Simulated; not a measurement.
## Simulated STM of Pb(110)-(2x1)-Ce, longbridge site

Wanted: filled- and empty-state images of Pb(110)-(2x1)-Ce, longbridge site.

Method: plane-wave DFT, PBE, built-in PAW, in the first sound run; inputs show where later runs differ.

### 1. The structure

The cell holds 11 atoms: 10 Pb and 1 Ce. Cell: a = 4.950 Å, b = 7.000 Å, c = 26.572 Å, α = 90.0°, β = 90.0°, γ = 90.0°. Vacuum lies along c.

### 2. Relaxation

The structure is relaxed first, because levels and dipoles at a surface follow the positions of the outer atoms.

Input file input.yaml:

```yaml
crystal:
  lattice:
    - [4.95, 0.0, 0.0]
    - [0.0, 7.0003571337, 0.0]
    - [0.0, 0.0, 26.5721998583]
  atoms:
    - { symbol: Pb, position: [0.0, 0.0, 0.3198831879] }
    - { symbol: Pb, position: [0.0, 0.5, 0.3198831879] }
    - { symbol: Pb, position: [0.5, 0.25, 0.3857448513] }
    - { symbol: Pb, position: [0.5, 0.75, 0.3857448513] }
    - { symbol: Pb, position: [0.0, 0.0, 0.4516065147] }
    - { symbol: Pb, position: [0.0, 0.5, 0.4516065147] }
    - { symbol: Pb, position: [0.5, 0.25, 0.5174681782] }
    - { symbol: Pb, position: [0.5, 0.75, 0.5174681782] }
    - { symbol: Pb, position: [0.0, 0.0, 0.5833298416] }
    - { symbol: Pb, position: [0.0, 0.5, 0.5833298416] }
    - { symbol: Ce, position: [0.5, 0.0, 0.6801168121] }
kpoints:
  mp_grid: { grid: [6, 4, 1] }
hamiltonian:
  xc: pbe
scf:
  occupations: { method: fermi_dirac, width: 0.1 }
  convergence: { dr2_threshold: 1.0e-08 }
efield:
  axis: 3
  dipole_correction: true
  ramp_position: 0.97
  ramp_width: 0.06
relax:
  f_tol: 0.015
  max_steps: 90
  constraints: [{ sites: [0, 1, 2, 3] }]
output:
  write_potential: true
  write_density: true
  volumetric_format: npy
```

The run is started by

```sh
$ dft run input.yaml --threads 4 --pin off --max-ram 6144MiB --backend cpu --events-out ev --progress --plain --runs-dir out
```

Numbers of over 12 decimals in the logs are rounded to 6 here.

What it wrote:

```text
Engine: dft, aarch64-unknown-linux-gnu
Pseudopotentials: kind: paw
Pseudopotential: Pb, paw, valence charge 14, recommended cutoff 420 eV (normal), Pb.paw
Pseudopotential: Ce, paw, valence charge 12, recommended cutoff 420 eV (normal), Ce.paw
Functional definition: PBE
  parameter kappa = 0.804
  parameter beta = 0.066725
  exchange = pbe_x(kappa = kappa, mu = beta*pi^2/3)
  correlation = pbe_c(beta = beta)
Crystal: 11 atoms, lattice volume = 920.774 Å³
Basis set: ecut = 420 eV, 18035 PW (Γ), exchange–correlation on 72×96×360 points (8 copies of the dense FFT grid, shifted against one another)
Bands: 92, of which v1, the nominal top of the filled ones, is band 76 counted from 1 (75 counted from 0)
Symmetry: 4 space group operations
Space group: Pmm2 (ITA 25), of the structure as read, at distance tolerance 9.7e-5 Å
k-points: 12 of 24
Non-local potential: Pb, projectors of the file, l = 0: 2, l = 1: 2, l = 2: 2, l = 3: 2
Non-local potential: Ce, projectors of the file, l = 0: 3, l = 1: 2, l = 2: 2, l = 3: 3
PAW form: soft (Blöchl's): semilocal exchange-correlation on the pseudo side does not see the compensation charge
PAW one-centre angular grid: Pb, 590 points (default); XC on 64 Gauss nodes
PAW one-centre angular grid: Ce, 590 points (default); XC on 64 Gauss nodes
Initial density: superposition of atomic densities (neutral atoms: chi_scale 0, normalization atom), corrected by the library's trained network
Initial wavefunctions: pseudopotential atomic-orbital guess
Functional: x = pbe(κ = 0.804, μ = 0.219515), c = pbe(β = 0.066725)
SCF iter   1: F=—  HF=-125636.528987 eV  |F-HF|=—  |Δ(HF+E_count)|=         —  Δρ=3.14e-2  dr2=2.78e1  ethr=1.77e-3  p=0.268 e·Å  D=5.28e-2 V/Å  ΔV_dip=-1.40 eV  dr2_dipole=9.36e0  V_vac-E_F(+/−)=2.47/3.88 eV  ⟨swp⟩=6.9  Hψ=4156  notcnv=0
efield: sawtooth ramp at fractional position 0.9700 (set: `efield.ramp_position`, or a place that a band, a saddle search or an elastic batch's reference lends), width 0.0600; the density the first Hamiltonian is built on has a dipole p = 0.268 e·Å; the dipole correction subtracts the counter field D = 5.28e-2 V/Å, which shifts the + side's vacuum level by -1.40 eV against the − side's; the planar-averaged density in the ramp window peaks in size at 1.5e-5 e/Å³
preconditioner: auto → LDOS  [metal: Δε(μ)=0.033 eV  Ē_g=14.020 eV  σ=0.100 eV  W_gap=0.08  n_scr=130 (ndim 8)  ℏωp=15.0 eV  f_vac=0.532  D(μ)=28.10/eV (n_scr^D=204)  β→1.0]
SCF iter   2: F=—  HF=-125636.280849 eV  |F-HF|=—  |Δ(HF+E_count)|=   2.48e-1  Δρ=2.07e-3  dr2=8.80e-2  ethr=1.77e-3  p=0.180 e·Å  D=3.54e-2 V/Å  ΔV_dip=-0.94 eV  dr2_dipole=1.21e-3  V_vac-E_F(+/−)=2.59/3.54 eV  ⟨swp⟩=2.6  Hψ=1333  notcnv=0
SCF iter   3: F=—  HF=-125636.310407 eV  |F-HF|=—  |Δ(HF+E_count)|=   2.96e-2  Δρ=4.99e-3  dr2=1.73e-1  ethr=5.79e-5  p=0.180 e·Å  D=3.53e-2 V/Å  ΔV_dip=-0.94 eV  dr2_dipole=2.92e-8  V_vac-E_F(+/−)=2.63/3.57 eV  ⟨swp⟩=2.2  Hψ=2227  notcnv=0
SCF iter   4: F=—  HF=-125636.324312 eV  |F-HF|=—  |Δ(HF+E_count)|=   1.39e-2  Δρ=5.31e-3  dr2=1.75e-1  ethr=5.79e-5  p=0.182 e·Å  D=3.58e-2 V/Å  ΔV_dip=-0.95 eV  dr2_dipole=1.20e-2  V_vac-E_F(+/−)=2.64/3.59 eV  ⟨swp⟩=2.1  Hψ=2199  notcnv=0
SCF iter   5: F=—  HF=-125636.291104 eV  |F-HF|=—  |Δ(HF+E_count)|=   3.32e-2  Δρ=7.62e-4  dr2=7.81e-3  ethr=5.79e-5  p=0.181 e·Å  D=3.56e-2 V/Å  ΔV_dip=-0.95 eV  dr2_dipole=7.64e-4  V_vac-E_F(+/−)=2.62/3.57 eV  ⟨swp⟩=2.0  Hψ=1330  notcnv=0
SCF iter   6: F=—  HF=-125636.293135 eV  |F-HF|=—  |Δ(HF+E_count)|=   2.03e-3  Δρ=8.54e-4  dr2=3.42e-3  ethr=5.14e-6  p=0.183 e·Å  D=3.59e-2 V/Å  ΔV_dip=-0.95 eV  dr2_dipole=4.65e-6  V_vac-E_F(+/−)=2.62/3.58 eV  ⟨swp⟩=2.1  Hψ=1939  notcnv=0
SCF iter   7: F=—  HF=-125636.292404 eV  |F-HF|=—  |Δ(HF+E_count)|=   7.32e-4  Δρ=2.60e-4  dr2=7.17e-4  ethr=2.25e-6  p=0.183 e·Å  D=3.60e-2 V/Å  ΔV_dip=-0.96 eV  dr2_dipole=6.57e-6  V_vac-E_F(+/−)=2.62/3.58 eV  ⟨swp⟩=2.0  Hψ=1503  notcnv=0
SCF iter   8: F=—  HF=-125636.292441 eV  |F-HF|=—  |Δ(HF+E_count)|=   3.73e-5  Δρ=1.17e-4  dr2=2.68e-4  ethr=4.72e-7  p=0.183 e·Å  D=3.60e-2 V/Å  ΔV_dip=-0.96 eV  dr2_dipole=2.72e-5  V_vac-E_F(+/−)=2.62/3.58 eV  ⟨swp⟩=2.0  Hψ=2035  notcnv=0
SCF iter   9: F=—  HF=-125636.292520 eV  |F-HF|=—  |Δ(HF+E_count)|=   7.94e-5  Δρ=3.44e-5  dr2=3.46e-5  ethr=1.77e-7  p=0.183 e·Å  D=3.60e-2 V/Å  ΔV_dip=-0.96 eV  dr2_dipole=2.59e-7  V_vac-E_F(+/−)=2.62/3.58 eV  ⟨swp⟩=2.0  Hψ=1299  notcnv=0
SCF iter  10: F=—  HF=-125636.292559 eV  |F-HF|=—  |Δ(HF+E_count)|=   3.90e-5  Δρ=2.30e-5  dr2=1.04e-5  ethr=2.28e-8  p=0.183 e·Å  D=3.60e-2 V/Å  ΔV_dip=-0.96 eV  dr2_dipole=1.02e-6  V_vac-E_F(+/−)=2.62/3.58 eV  ⟨swp⟩=2.2  Hψ=2153  notcnv=0
SCF iter  11: F=—  HF=-125636.292719 eV  |F-HF|=—  |Δ(HF+E_count)|=   1.60e-4  Δρ=6.21e-6  dr2=9.16e-7  ethr=6.85e-9  p=0.183 e·Å  D=3.60e-2 V/Å  ΔV_dip=-0.96 eV  dr2_dipole=5.82e-9  V_vac-E_F(+/−)=2.62/3.58 eV  ⟨swp⟩=2.2  Hψ=2145  notcnv=0
SCF iter  12: F=—  HF=-125636.292719 eV  |F-HF|=—  |Δ(HF+E_count)|=   6.94e-8  Δρ=2.42e-6  dr2=1.64e-7  ethr=6.03e-10  p=0.183 e·Å  D=3.60e-2 V/Å  ΔV_dip=-0.96 eV  dr2_dipole=8.51e-8  V_vac-E_F(+/−)=2.62/3.58 eV  ⟨swp⟩=2.1  Hψ=2143  notcnv=0
SCF iter  13: F=—  HF=-125636.292720 eV  |F-HF|=—  |Δ(HF+E_count)|=   5.47e-7  Δρ=3.99e-6  dr2=1.06e-7  ethr=1.08e-10  p=0.183 e·Å  D=3.60e-2 V/Å  ΔV_dip=-0.96 eV  dr2_dipole=2.55e-9  V_vac-E_F(+/−)=2.62/3.58 eV  ⟨swp⟩=2.2  Hψ=2164  notcnv=0
SCF iter  14: F=—  HF=-125636.292720 eV  |F-HF|=—  |Δ(HF+E_count)|=   6.93e-8  Δρ=1.80e-6  dr2=3.18e-8  ethr=6.97e-11  p=0.183 e·Å  D=3.60e-2 V/Å  ΔV_dip=-0.96 eV  dr2_dipole=4.02e-10  V_vac-E_F(+/−)=2.62/3.58 eV  ⟨swp⟩=2.0  Hψ=1651  notcnv=0
SCF iter  15: F=—  HF=-125636.292720 eV  |F-HF|=—  |Δ(HF+E_count)|=   5.38e-8  Δρ=9.28e-7  dr2=1.14e-8  ethr=6.58e-12  p=0.183 e·Å  D=3.60e-2 V/Å  ΔV_dip=-0.96 eV  dr2_dipole=2.34e-14  V_vac-E_F(+/−)=2.62/3.58 eV  ⟨swp⟩=10.5  Hψ=7927  notcnv=0
SCF iter  16: F=—  HF=-125636.292720 eV  |F-HF|=—  |Δ(HF+E_count)|=   9.97e-9  Δρ=1.42e-6  dr2=1.04e-8  ethr=6.58e-12  p=0.183 e·Å  D=3.60e-2 V/Å  ΔV_dip=-0.96 eV  dr2_dipole=2.41e-12  V_vac-E_F(+/−)=2.62/3.58 eV  ⟨swp⟩=9.9  Hψ=7694  notcnv=0
SCF iter  17: F=-125636.292720 eV  HF=-125636.292720 eV  |F-HF|=1.47e-8  |Δ(HF+E_count)|=   1.33e-8  Δρ=2.36e-7  dr2=5.06e-10  ethr=6.58e-12  p=0.183 e·Å  D=3.60e-2 V/Å  ΔV_dip=-0.96 eV  dr2_dipole=5.36e-12  V_vac-E_F(+/−)=2.62/3.58 eV  ⟨swp⟩=9.7  Hψ=7575  notcnv=0
SCF 1 converged in 17 iterations: F = -125636.292720 eV  dr2 = 5.06e-10
[...]
relax step   6: F+E_penalty+E_count = -125637.07969953 eV  Δ(F+E_penalty+E_count) = -5.398e-2 eV  max|allowed force component| = 5.635e-2 eV/Å  Δτ_max = 0.1927 Å  (14 SCF iters, accepted)
[...]
relax step   7: F+E_penalty+E_count = -125637.08963807 eV  Δ(F+E_penalty+E_count) = -9.939e-3 eV  max|allowed force component| = 3.234e-2 eV/Å  Δτ_max = 0.1349 Å  (14 SCF iters, accepted)
[...]
relax step   8: F+E_penalty+E_count = -125637.08995878 eV  Δ(F+E_penalty+E_count) = -3.207e-4 eV  max|allowed force component| = 3.695e-2 eV/Å  Δτ_max = 0.0186 Å  (10 SCF iters, accepted)
SCF iter   1: F=—  HF=-125637.090161 eV  |F-HF|=—  |Δ(HF+E_count)|=         —  Δρ=9.69e-5  dr2=2.51e-4  ethr=3.64e-5  p=0.220 e·Å  D=4.32e-2 V/Å  ΔV_dip=-1.15 eV  dr2_dipole=5.49e-5  V_vac-E_F(+/−)=2.48/3.63 eV  ⟨swp⟩=2.0  Hψ=1723  notcnv=0
efield: sawtooth ramp at fractional position 0.9700 (set: `efield.ramp_position`, or a place that a band, a saddle search or an elastic batch's reference lends), width 0.0600; the density the first Hamiltonian is built on has a dipole p = 0.220 e·Å; the dipole correction subtracts the counter field D = 4.32e-2 V/Å, which shifts the + side's vacuum level by -1.15 eV against the − side's; the planar-averaged density in the ramp window peaks in size at 5.9e-7 e/Å³
preconditioner: auto → LDOS  [metal: Δε(μ)=0.090 eV  Ē_g=14.241 eV  σ=0.100 eV  W_gap=0.21  n_scr=130 (ndim 8)  ℏωp=15.0 eV  f_vac=0.558  D(μ)=17.04/eV (n_scr^D=104)  β→1.0]
SCF iter   2: F=—  HF=-125637.090221 eV  |F-HF|=—  |Δ(HF+E_count)|=   6.08e-5  Δρ=2.05e-4  dr2=2.41e-4  ethr=1.65e-7  p=0.220 e·Å  D=4.32e-2 V/Å  ΔV_dip=-1.15 eV  dr2_dipole=9.19e-6  V_vac-E_F(+/−)=2.48/3.63 eV  ⟨swp⟩=2.3  Hψ=2206  notcnv=0
SCF iter   3: F=—  HF=-125637.090242 eV  |F-HF|=—  |Δ(HF+E_count)|=   2.10e-5  Δρ=2.43e-4  dr2=2.79e-4  ethr=1.58e-7  p=0.220 e·Å  D=4.32e-2 V/Å  ΔV_dip=-1.15 eV  dr2_dipole=7.39e-6  V_vac-E_F(+/−)=2.48/3.63 eV  ⟨swp⟩=2.0  Hψ=2074  notcnv=0
SCF iter   4: F=—  HF=-125637.090162 eV  |F-HF|=—  |Δ(HF+E_count)|=   8.04e-5  Δρ=8.51e-5  dr2=3.96e-5  ethr=1.58e-7  p=0.220 e·Å  D=4.32e-2 V/Å  ΔV_dip=-1.15 eV  dr2_dipole=1.04e-6  V_vac-E_F(+/−)=2.48/3.63 eV  ⟨swp⟩=1.8  Hψ=1114  notcnv=0
SCF iter   5: F=—  HF=-125637.090166 eV  |F-HF|=—  |Δ(HF+E_count)|=   3.70e-6  Δρ=2.37e-5  dr2=2.88e-6  ethr=2.60e-8  p=0.220 e·Å  D=4.32e-2 V/Å  ΔV_dip=-1.15 eV  dr2_dipole=1.20e-9  V_vac-E_F(+/−)=2.48/3.63 eV  ⟨swp⟩=2.0  Hψ=1205  notcnv=0
SCF iter   6: F=—  HF=-125637.090310 eV  |F-HF|=—  |Δ(HF+E_count)|=   1.44e-4  Δρ=4.04e-6  dr2=1.44e-7  ethr=1.89e-9  p=0.220 e·Å  D=4.32e-2 V/Å  ΔV_dip=-1.15 eV  dr2_dipole=3.07e-9  V_vac-E_F(+/−)=2.48/3.63 eV  ⟨swp⟩=2.1  Hψ=2134  notcnv=0
SCF iter   7: F=—  HF=-125637.090310 eV  |F-HF|=—  |Δ(HF+E_count)|=   5.63e-8  Δρ=2.35e-6  dr2=8.65e-8  ethr=9.47e-11  p=0.220 e·Å  D=4.32e-2 V/Å  ΔV_dip=-1.15 eV  dr2_dipole=2.77e-9  V_vac-E_F(+/−)=2.48/3.63 eV  ⟨swp⟩=2.1  Hψ=1754  notcnv=0
SCF iter   8: F=—  HF=-125637.090310 eV  |F-HF|=—  |Δ(HF+E_count)|=   5.94e-8  Δρ=3.91e-6  dr2=7.39e-8  ethr=5.69e-11  p=0.220 e·Å  D=4.32e-2 V/Å  ΔV_dip=-1.15 eV  dr2_dipole=3.97e-10  V_vac-E_F(+/−)=2.48/3.63 eV  ⟨swp⟩=2.0  Hψ=1737  notcnv=0
SCF iter   9: F=-125637.090310 eV  HF=-125637.090310 eV  |F-HF|=1.28e-9  |Δ(HF+E_count)|=   2.32e-8  Δρ=2.56e-7  dr2=1.67e-9  ethr=6.58e-12  p=0.220 e·Å  D=4.32e-2 V/Å  ΔV_dip=-1.15 eV  dr2_dipole=7.54e-10  V_vac-E_F(+/−)=2.48/3.63 eV  ⟨swp⟩=8.9  Hψ=7937  notcnv=0
SCF 9 converged in 9 iterations: F = -125637.090310 eV  dr2 = 1.67e-9
relax step   9: F+E_penalty+E_count = -125637.09030983 eV  Δ(F+E_penalty+E_count) = -3.510e-4 eV  max|allowed force component| = 8.290e-3 eV/Å  Δτ_max = 0.0078 Å  (9 SCF iters, accepted)
NSCF: frozen V_eff on 12 k-points
the band table was solved once a step of the walk had ended and its energy, with any forces and stress, was formed, with the checks that follow a solve (4606 applications of the Hamiltonian). They found nothing against the state; the energy, forces and stress were not computed again (output.eigenvalues in the input reference)
WARN: The output density's exchange-correlation potential varies sharply where the density is thin. Do not read a vacuum level from v_tot or v_xc, or from such a field of the output density. On a cell that repeats whose density bears no net charge and no dipole along the vacuum's axis use v_es (v_loc + v_h of the components); under efield.dipole_correction with no amplitude use v_es + v_field, which holds any externa [...]
SCF converged after 9 iterations
Free energy (F): -125637.090310 eV
Harris-Foulkes:  -125637.090310 eV  (|F-HF|=1.28e-9)
Internal energy: -125636.489465 eV  (E = F + TS)
E sigma→0 (E₀):  -125636.789888 eV
Entropy (-TS):   -0.600844 eV (-54.622 meV/atom)
Fermi energy:    2.210308 eV
Dipole field:    D = 0.043258 V/Å  (p = 0.220117 e·Å, saw-weighted, corrected)
Work function:   Φ+ = 2.4807 eV   Φ− = 3.6301 eV
Levels:          The Fermi level and band energies are counted from a zero that moves with the ramp; work functions are not
--- Per-component energies (eV) ---
  E_band       = -1746.871338
  E_kinetic    = 3244.317851
  E_local      = -119605.490308  (includes V_loc(G=0)·N_el)
  E_nonlocal   = 3470.817150
  E_hartree    = 58008.370811
  E_xc         = -2419.537398
  E_vxc        = -1557.737575  (∫ρ·V_xc dr)
  E_paw        = -109542.816980  (= ΣΔE_a)
  E_vpaw       = -3321.179425  (= ΣTr[D̂ρ^β])
  E_aug_tail   = 0.000482  (compensation charges beyond the density's cutoff)
  E_efield     = 0.004761  (sawtooth field / dipole correction)
  E_vefield    = 5.670847  (∫n·V_field dr)
  E_ewald      = 41207.844167
  E_smearing   = -0.600844  (= −TS)
  E_closure    = -0.000000  (closes the sum)
  Σ components = -125637.090310   (vs F -125637.090310, Δ=0.00e0)
--- Forces (eV/Å), atoms counted from 1 ---
  atom   1  Pb     0.00000000     0.00000000     0.19983252
  atom   2  Pb     0.00000000     0.00000000     0.28332025
  atom   3  Pb     0.00000000     0.13583582    -0.23969790
  atom   4  Pb     0.00000000    -0.13583582    -0.23969790
  atom   5  Pb     0.00000000     0.00000000    -0.00619189
  atom   6  Pb     0.00000000     0.00000000     0.00015075
  atom   7  Pb     0.00000000     0.00197565    -0.00335188
  atom   8  Pb     0.00000000    -0.00197565    -0.00335188
  atom   9  Pb     0.00000000     0.00000000    -0.00217406
  atom  10  Pb     0.00000000     0.00000000     0.00285730
  atom  11  Ce     0.00000000     0.00000000     0.00828971
  max |Σ_I F_I| component: 1.50e-5 eV/Å
--- Band table (eV; the first three rows and the last of 12) ---
  k-point 0: bands = [... 72 lower, 1.0782, 2.0350, 2.0526, 2.2994, 2.4382, 2.4465, 2.4610, 2.4693, ... 12 higher]
  k-point 1: bands = [... 72 lower, 1.4223, 2.0312, 2.0985, 2.2797, 2.3581, 2.4231, 2.4495, 2.4784, ... 12 higher]
  k-point 2: bands = [... 72 lower, 1.4900, 1.5012, 2.1243, 2.2393, 2.3406, 2.3928, 2.4536, 2.4578, ... 12 higher]
  k-point 11: bands = [... 72 lower, 1.1952, 1.3578, 1.8229, 1.9295, 2.3288, 2.3344, 2.4150, 2.4279, ... 12 higher]
--- Relaxed structure (9 steps of the walk, 9 accepted, 0 SCFs on fresh bases) ---
  F+E_penalty+E_count = -125637.09030983 eV   max|allowed force component| = 8.290e-3 eV/Å
  atoms:
    - { symbol: Pb, position: [0.0, 0.0, 0.3198831879] }
    - { symbol: Pb, position: [0.0, 0.5, 0.3198831879] }
    - { symbol: Pb, position: [0.5, 0.25, 0.3857448513] }
    - { symbol: Pb, position: [0.5, 0.750000, 0.3857448513] }
    - { symbol: Pb, position: [0.0, 0.0, 0.446147] }
    - { symbol: Pb, position: [0.0, 0.5, 0.454278] }
    - { symbol: Pb, position: [0.5, 0.266600, 0.524408] }
    - { symbol: Pb, position: [0.5, 0.733400, 0.524408] }
    - { symbol: Pb, position: [0.0, 0.0, 0.571349] }
    - { symbol: Pb, position: [0.0, 0.5, 0.597284] }
    - { symbol: Ce, position: [0.5, 0.0, 0.638911] }
```

Run time: 4.7 min. Hardware: 4 threads of Arm Neoverse V2, shared host; peak memory 2.2 GiB; 19 min of CPU time.

This run has no spin polarisation, although Ce can carry a moment.

Step by step:

```
step  energy less that of the first step (eV)  largest force component (eV/Å)
   1                                   0.0000                          1.1838
   2                                  -0.2752                          1.0986
   3                                  -0.5240                          0.7776
   4                                  -0.6563                          0.3259
   5                                  -0.7330                          0.1672
   6                                  -0.7870                          0.0564
   7                                  -0.7969                          0.0323
   8                                  -0.7972                          0.0369
   9                                  -0.7976                          0.0083
```

Forces are held to the 4 operations that the run works with; a distortion that breaks them can't arise in this run.

The atoms that moved most (Å):

```
atom     dx      dy      dz  length
Ce11  0.000   0.000  -1.095   1.095
Pb10  0.000   0.000   0.371   0.371
 Pb9  0.000   0.000  -0.318   0.318
 Pb7  0.000   0.116   0.184   0.218
 Pb8  0.000  -0.116   0.184   0.218
 Pb5  0.000   0.000  -0.145   0.145
 Pb6  0.000   0.000   0.071   0.071
```

This step gave:

```
energy at zero smearing        : -125636.7899 eV
work function, upper face      : 2.481 eV
work function, lower face      : 3.630 eV
dipole along the normal        : 0.2201 e·Å
step between the vacuum levels : -1.149 eV
```

The relaxation took 9 steps and lowered the energy by 0.80 eV; the largest force on the free atoms ends at 0.0083 eV/Å.

The work function of the upper face is 2.48 eV.

(Part 1 of 3 ends here.)

[Logs are printed without paths, hosts, clocks, repeated set-up lines and the standing remarks that a program may print on its own settings, such as how far it seeks lower states.]

[Hosts, paths, dates, database ids (printed as entryN), source tags and the programs' standing remarks are cut or masked in the printed files.]
